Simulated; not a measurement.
# Calculated records

```xyz
8
Lattice="3.980 0.000 0.000 0.000 3.980 0.000 0.000 0.000 10.759" Properties=species:S:1:pos:R:3 pbc="T T T" subject="A hypothetical structure for ScTlAs2" method="DFT, PBEsol, plane-wave PAW, files of the set soft_1, scalar-relativistic, no spin, cell and ions relaxed at zero pressure; PAW set soft_1" program="unnamed code" settings="cutoff 420 eV, 7×7×3 k-mesh, Fermi-Dirac occupations, smearing width 0.05 eV, PAW set soft 1" cost="1 run, 32 s in all on 4 threads of Arm Neoverse V1, shared host (the runs of this entry)" notes="Spin-orbit coupling is left out, which can matter for elements this heavy." space_group_relaxed="P4/nmm" conventional_cell="a = 3.980, b = 3.980, c = 10.759 Å; α = 90.0°, β = 90.0°, γ = 90.0°" volume_per_atom="21.30 Å³ (guess 21.72)"
Tl    0.000    0.000    0.000
Tl    1.990    1.990    0.000
As    0.000    0.000    5.379
As    1.990    1.990    5.379
As    1.990    0.000    2.675
As    0.000    1.990    8.084
Sc    1.990    0.000    7.476
Sc    0.000    1.990    3.283
```

[Logs are printed without paths, hosts, clocks, repeated set-up lines and the standing remarks that a program may print on its own settings, such as how far it seeks lower states.]

[Hosts, paths, dates, database ids (printed as entryN), source tags and the programs' standing remarks are cut or masked in the printed files.]
